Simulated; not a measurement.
## 2H-MoSSe monolayer in a perpendicular field

Aim: how the 2H-MoSSe monolayer screens a field along its normal, and what the field does to its bands. A positive field points along +c.

Method: plane-wave DFT, PBE-D3(BJ), built-in PAW (set soft_1); PAW set soft_1.

Most raw output is cut from this account.

### 1. The structure

The cell holds 3 atoms: 1 Se, 1 Mo and 1 S. Cell: a = 3.250 Å, b = 3.250 Å, c = 37.793 Å, α = 90.0°, β = 90.0°, γ = 120.0°. Vacuum lies along c.

### 2. Relaxation

The starting cell is a guess, so the in-plane lattice and the atoms are relaxed first, with the slab cut off from its images along the normal.

Contents of input.yaml:

```yaml
crystal:
  lattice:
    - [3.25, 0.0, 0.0]
    - [-1.625, 2.8145825623, 0.0]
    - [0.0, 0.0, 37.7930713787]
  atoms:
    - { symbol: Se, position: [0.3333333333, 0.6666666667, 0.4551098752] }
    - { symbol: Mo, position: [0.0, 0.0, 0.5029605897] }
    - { symbol: S, position: [0.3333333333, 0.6666666667, 0.5448901248] }
  periodic: [true, true, false]
kpoints:
  mp_grid: { grid: [12, 12, 1] }
hamiltonian:
  xc: pbe
  dispersion: d3bj
  pseudopotentials: { kind: paw, paw: { folder: soft_1 } }
scf:
  occupations: { method: fermi_dirac, width: 0.05 }
  convergence: { dr2_threshold: 1.0e-09 }
relax:
  f_tol: 0.004
  max_steps: 90
  cell: {}
output:
  write_potential: true
  write_density: true
  volumetric_format: npy
```

Launch:

```console
$ dft run input.yaml --threads 2 --pin off --max-ram 3072MiB --backend cpu --events-out ev --progress --plain --runs-dir out
```

The job ended after 36 s (2 threads of Intel Xeon Platinum 8559C (Emerald Rapids), shared host; peak memory 0.61 GiB).

Step by step:

```
step  energy less that of the first step (eV)  largest force component (eV/Å)  volume (Å³)
   1                                   0.0000                          1.5357       345.71
   2                                   0.0514                          2.5532       343.54
   3                                  -0.1303                          0.2611       339.39
   4                                  -0.1336                          0.0465       338.68
   5                                  -0.1337                          0.0054       338.76
   6                                  -0.1337                          0.0001       338.75
  7*                                  -0.1335                          0.0002       338.75
```

Relaxation steps marked * repeat the geometry before them on a plane-wave basis chosen anew for their cell, so energy and pressure can jump there. Relaxation step 2 was tried and not accepted.

The run keeps the 6 symmetry operations that it works with, so distortions that break them were not tested.

```
cell as run  before  after  change
      a (Å)   3.250  3.217  -1.0 %
      b (Å)   3.250  3.217  -1.0 %
```

The atoms that moved most (Å, along periodic axes as changes of fractional coordinates times the final cell, across vacuum about the mean position):

```
atom     dx     dy      dz  length
 Se1  0.000  0.000   0.083   0.083
  S3  0.000  0.000  -0.067   0.067
 Mo2  0.000  0.000  -0.016   0.016
```

The relaxed structure:

```xyz
3
Lattice="3.2171 0.0000 0.0000 -1.6086 2.7861 0.0000 0.0000 0.0000 37.7931" Properties=species:S:1:pos:R:3
Se    0.0000    1.8574   17.2831
Mo    0.0000    0.0000   18.9924
S     0.0000    1.8574   20.5260
```

The lattice constant a goes from 3.250 to 3.217 Å.

### 3. Single point, field 0

A sawtooth potential applies the field, turning back in the middle of the vacuum. With the dipole correction the typed value is the field outside the slab. The induced dipole is small, so the SCF threshold is tight.

The cell differs from the one that the last finished run ended in (c 37.793 → 21.243 Å).

Contents of input.yaml:

```yaml
crystal:
  lattice:
    - [3.2171122345, 0.0, 0.0]
    - [-1.6085561172, 2.7861009219, 0.0]
    - [0.0, 0.0, 21.2428639474]
  atoms:
    - { symbol: Se, position: [0.3333333333, 0.6666666667, 0.4236716868] }
    - { symbol: Mo, position: [0.0, 0.0, 0.5041324945] }
    - { symbol: S, position: [0.3333333333, 0.6666666667, 0.5763283132] }
kpoints:
  mp_grid: { grid: [18, 18, 1] }
  band_path:
    path: [[0, 0, 0], [0.5, 0, 0], [0.33333333, 0.33333333, 0], [0, 0, 0]]
    npoints: 16
hamiltonian:
  xc: pbe
  dispersion: d3bj
  pseudopotentials: { kind: paw, paw: { folder: soft_1 } }
scf:
  occupations: { method: fermi_dirac, width: 0.02585 }
  convergence: { dr2_threshold: 1.0e-10 }
efield:
  axis: 3
  dipole_correction: true
  ramp_position: 0.97
  ramp_width: 0.06
  amplitude: 0
output:
  dos: { projected: true, e_range: [-6, 5] }
  write_potential: true
  write_density: true
  volumetric_format: npy
  elf: true
```

It took 8.8 s on 2 threads; peak memory 0.52 GiB; 17 s of CPU time.

Numbers from this step:

* gap on the k-mesh: 1.672 eV
* dipole along the normal: -0.03797 e·Å
* gap along the path: 1.672 eV
* smallest direct gap along the path: 1.672 eV
* step between the vacuum levels: 0.7666 eV
* ionisation energy, upper face: 6.001 eV
* electron affinity, upper face: 4.329 eV
* ionisation energy, lower face: 5.234 eV
* gap, the smaller of path and mesh: 1.672 eV

Running mean over a fixed 2.5 Å (it still follows the layers) of the planar mean; the ramp of the sawtooth is left out. Electron's electrostatic potential energy less the Fermi level against z:

z (Å), electron's electrostatic potential energy less the Fermi level (eV) and a bar from the least value:
```
     2.95        4.4 #############################
     3.39        4.4 #############################
     3.84        4.4 #############################
     4.13        4.4 #############################
     4.57        4.4 #############################
     5.02        4.4 #############################
     5.46        4.4 #############################
     5.90        4.4 #############################
     6.20        4.3 ############################
     6.64        4.1 ############################
     7.08        3.4 ###########################
     7.52        1.9 ########################
     7.97        0.4 #####################
     8.41       -1.3 ##################
     8.70       -2.5 ################
     9.15       -5.1 ############
     9.59       -8.2 ######
    10.03      -10.1 ###
    10.47      -10.7 #
    10.77      -11.1 #
    11.21      -11.5 
    11.65      -10.4 ##
    12.10       -7.0 ########
    12.54       -3.7 ##############
    12.83       -2.2 #################
    13.28        0.2 #####################
    13.72        2.6 #########################
    14.16        4.4 #############################
    14.60        5.0 ##############################
    15.05        5.1 ##############################
    15.34        5.1 ##############################
    15.78        5.2 ##############################
    16.23        5.2 ##############################
    16.67        5.2 ##############################
    17.11        5.2 ##############################
    17.41        5.2 ##############################
    17.85        5.2 ##############################
    18.29        5.2 ##############################
```

The density of states has structure finer than the step of the table below, so its rows give means over 0.25 eV, whole bins alone (the curve runs from -6 to 2.02 eV). Peaks (eV: height): -5.640: 6.67, -4.650: 7.69, -2.750: 7.26, 1.110: 5.69, 1.330: 6.89, 1.550: 6.71, 1.750: 7.40.

The density of states by energy, zero at the Fermi level of the run, which the smearing sets inside the gap; means over each step:

```
energy (eV)  density of states (states/eV a cell)
      -5.75                                  4.68
      -5.50                                  1.57
      -5.25                                 0.789
      -5.00                                 0.720
      -4.75                                  3.57
      -4.50                                  4.03
      -4.25                                  1.17
      -4.00                                  3.69
      -3.75                                  3.59
      -3.50                                  1.83
      -3.25                                  1.91
      -3.00                                  1.77
      -2.75                                  3.07
      -2.50                                  3.91
      -2.25                                  2.78
      -2.00                                  2.89
      -1.75                                  1.22
      -1.50                                  2.94
      -1.25                                  2.79
      -1.00                                  1.92
      -0.75                                0.0493
      -0.50                                     0
      -0.25                                     0
       0.00                                     0
       0.25                                     0
       0.50                                     0
       0.75                                0.0333
       1.00                                  3.14
       1.25                                  3.95
       1.50                                  3.26
       1.75                                  4.61
```

Projected DOS per atom over height of the atomic layer and energy from the Fermi level. Layers: Se Mo S from below.

Values in states/eV, 22 rows by 3 columns, each cell a mean:
```
0.60 2.54 0.94
0.63 2.36 0.39
0.87 2.38 0.41
0.04 0.11 0.02
0.00 0.00 0.00
0.00 0.00 0.00
0.00 0.00 0.00
0.01 0.12 0.03
0.25 1.44 0.48
0.45 1.71 0.75
0.75 0.63 0.43
1.13 0.88 0.72
1.53 1.03 1.19
0.73 0.57 0.69
0.39 0.85 0.64
0.65 1.07 0.93
0.95 1.12 1.32
0.69 0.63 0.68
1.15 1.20 1.40
0.29 0.21 0.22
0.50 0.47 0.55
1.14 1.41 1.35
```
Columns: height of the atomic layer (Å) from 9 to 12.2 (not evenly spaced); rows upwards: energy from the Fermi level (eV) from -5.96 to 1.96.

The electronic bands at the labelled points (eV, zero at the Fermi level of the run, which the smearing sets inside the gap):

```
  point  band 15  band 16  band 17  band 18  band 19  band 20  band 21  band 22
      Γ    -2.83    -1.97    -1.97    -0.92     2.06     2.06     2.39     2.39
halfway    -3.19    -2.28    -2.21    -1.52     1.09     1.56     2.05     2.99
      M    -3.79    -2.77    -1.51    -1.47     1.35     1.75     2.90     3.41
halfway    -3.91    -3.12    -2.76    -1.06     1.23     2.04     2.51     3.40
      K    -4.29    -3.77    -2.99    -0.83     0.84     1.98     2.56     3.91
halfway    -3.89    -2.59    -2.00    -1.43     0.88     1.54     1.83     3.26
      Γ    -2.83    -1.97    -1.97    -0.92     2.06     2.06     2.39     2.39
```

ELF in the ca plane at fractional y = 0.667, with atoms of Se and S within 0.2 Å of it. It is the smooth field of the valence electrons, not physical close to the nuclei.

Ten even steps from '0' (0.00) to '9' (0.94), each cell a mean:
```
00000000000000000123332133123321000000000000
00000000000000000112331133112211000000000000
00000000000000024567764222257776421000000000
00000000000001358887677422587799863100000000
00000000000002479984247523672179985210000000
00000000000002579984146523661179986310000000
00000000000001368987677422587689974100000000
00000000000000125677775222367877531000000000
```
Columns run along c (16.0 Å, from fractional 0.09 to 0.84 of the cell), rows up along a (3.2 Å). Atoms in or near the plane, at fractional coordinates: Se at (0.42, 0.33), S at (0.58, 0.33).

Valence density in the ca plane at fractional y = 0.667, with atoms of Se and S within 0.2 Å of it. It is the smooth field of the valence electrons, not physical close to the nuclei.

Ten steps, logarithmic in the rise over the least value, from '0' (0 e/Å³) to '9' (33 e/Å³), each cell a mean:
```
00000000000000000000111122111000000000000000
00000000000000000000111122111000000000000000
00000000000000000011111111111110000000000000
00000000000000000124432111122221000000000000
00000000000000000248962111232232100000000000
00000000000000000248962111232232100000000000
00000000000000000124532111123322000000000000
00000000000000000012221111112211000000000000
```
Columns run along c (16.0 Å, from fractional 0.09 to 0.84 of the cell), rows up along a (3.2 Å). Atoms in or near the plane, at fractional coordinates: Se at (0.42, 0.33), S at (0.58, 0.33).

Electrostatic potential energy in the ca plane at fractional y = 0.667, with atoms of Se and S within 0.2 Å of it. With pseudopotentials it is smooth inside the atoms' cores, unlike the true potential.

Ten even steps from '0' (-29 eV) to '9' (5 eV), each cell a mean:
```
99999999999999999998887533578999999999999999
99999999999999999998887533578999999999999999
99999999999999999986667766777789999999999999
99999999999999999743335777741137999999999999
99999999999999999638953788610004899999999999
99999999999999999648963788600004899999999999
99999999999999999744435787730026999999999999
99999999999999999875567766776678999999999999
```
Columns run along c (16.0 Å, from fractional 0.09 to 0.84 of the cell; values clipped at the 3rd and 97th percentile), rows up along a (3.2 Å). Atoms in or near the plane, at fractional coordinates: Se at (0.42, 0.33), S at (0.58, 0.33).

The gap is 1.67 eV, with the valence edge 6.00 eV and the conduction edge 4.33 eV under the upper vacuum level.

### 4. Single point, field 0.1 V/Å

Edit input.yaml of step 3 so:

```diff
@@ -24,7 +24,6 @@
   dipole_correction: true
-  ramp_position: 0.97
-  ramp_width: 0.06
-  amplitude: 0
+  ramp_position: 0.9294
+  ramp_width: 0.1412
+  amplitude: 0.1
 output:
-  dos: { projected: true, e_range: [-6, 5] }
   write_potential: true
@@ -32,2 +31 @@
   volumetric_format: npy
-  elf: true
```

It took 8.8 s on 2 threads; peak memory 0.49 GiB; 17 s of CPU time.

The dipole is -0.0114 e·Å, 0.0265 e·Å from its value without field, and the gap 1.672 eV.

### 5. Single point, field -0.1 V/Å

Edit input.yaml of step 4 so:

```diff
@@ -26,3 +26,3 @@
   ramp_width: 0.1412
-  amplitude: 0.1
+  amplitude: -0.1
 output:
```

It took 8.8 s on 2 threads; peak memory 0.49 GiB.

The dipole is -0.0645 e·Å, -0.0265 e·Å from its value without field, and the gap 1.671 eV.

### 6. Response, atoms held

This step: plane-wave DFT, PBE-D3(BJ), built-in PAW (set soft_1); response to a field along the normal, atoms held; PAW set soft_1.

The dipoles give the slope, and the difference of two potentials shows where the field is screened.

This step gave:

```yaml
equivalent_conductor_thickness_p_eps_0ae: 5.358 Å
distance_between_the_outer_atoms: 3.243 Å
```

The dipole of the cell by applied field:

```
applied field (V/Å)  dipole of the cell (e·Å)
            -0.1000                   -0.0645
             0.0000                   -0.0380
             0.1000                   -0.0114
```

Local field over the applied field, running mean. From the potentials at -0.1 and 0.1 V/Å; running mean over 2.5 Å. Table of local field over applied field by z:

```
z (Å)  local field over applied field
 4.13                           0.999
 4.43                           0.999
 4.87                           0.996
 5.16                           0.993
 5.61                           0.982
 5.90                           0.967
 6.20                           0.942
 6.64                           0.873
 6.93                           0.801
 7.23                           0.711
 7.67                           0.560
 7.97                           0.456
 8.41                           0.301
 8.70                           0.209
 9.00                           0.137
 9.44                          0.0730
 9.74                          0.0534
10.03                          0.0424
10.47                          0.0342
10.77                          0.0366
11.21                          0.0537
11.51                          0.0699
11.80                          0.0967
12.24                           0.177
12.54                           0.257
12.83                           0.353
13.28                           0.509
13.57                           0.612
14.01                           0.758
14.31                           0.840
14.60                           0.903
15.05                           0.958
15.34                           0.977
15.64                           0.987
16.08                           0.995
16.37                           0.997
16.82                           0.999
17.11                           1.000
```

Electrons, planar mean, per unit field. Induced electron density against z:

z (Å), induced electron density (e/Å³ per V/Å) and a bar from the least value:
```
      4.5    0.00001 ###############
      5.0    0.00002 ###############
      5.5    0.00007 ###############
      6.0    0.00019 ###############
      6.5    0.00051 #################
      7.0    0.00128 ####################
      7.5    0.00270 ##########################
      8.0    0.00354 ##############################
      8.5    0.00149 #####################
      9.0    0.00085 ##################
      9.5    0.00049 #################
     10.0   -0.00071 ###########
     10.5   -0.00008 ##############
     11.0    0.00029 ################
     11.5    0.00022 ###############
     12.0   -0.00095 ##########
     12.5   -0.00107 ##########
     13.0   -0.00330 
     13.5   -0.00308 #
     14.0   -0.00151 ########
     14.5   -0.00060 ############
     15.0   -0.00022 ##############
     15.5   -0.00007 ##############
     16.0   -0.00002 ##############
     16.5   -0.00001 ##############
     17.0    0.00000 ##############
```

The smaller of the gaps on the path and on the k-mesh, counted as 0 under 0.03 eV. The gap stays at 1.67 eV for applied field from -0.1 to 0.1 V/Å.

By hand: between -0.1 and 0.1 V/Å the dipole changes by 0.05308 e·Å, a slope of 0.2654 e·Å²/V. A perfect conductor of thickness t has p = ε₀AEt, so t = 180.95 × 0.2654 / 8.963 = 5.36 Å (e/ε₀ = 180.95 V·Å, A in Å²).

The induced dipole is that of a conductor 5.36 Å thick.

### 7. Results

| Item | Value |
| --- | --- |
| gap without field | 1.67 eV |
| ionisation energy, upper face | 6.00 eV |
| electron affinity, upper face | 4.33 eV |
| step between the vacuum levels | 0.767 eV |
| equivalent conductor thickness, atoms held | 5.36 Å |

What this shows: The induced dipole equals that of a perfect conductor 5.36 Å thick, while the outer atoms lie 3.24 Å apart; an out-of-plane ε follows only once a thickness t is chosen, by 1 − 1/ε = 5.36 Å / t. The two faces differ: the vacuum level above lies 0.77 eV higher than the one below. The gap stays within 0.01 eV of 1.67 eV over the fields run, up to 0.1 V/Å in size. Semilocal functionals give gaps that are too small, and excitons are not included. Spin-orbit coupling is left out, which matters for the bands of elements this heavy.

[Logs are printed without paths, hosts, clocks, repeated set-up lines and the standing remarks that a program may print on its own settings, such as how far it seeks lower states.]

[Hosts, paths, dates, database ids (printed as entryN), source tags and the programs' standing remarks are cut or masked in the printed files.]

[Maps of the electrostatic potential energy from the program leave out the sawtooth potential of an applied field or a dipole correction, so their vacuum need not be flat; planar profiles and work functions include it.]
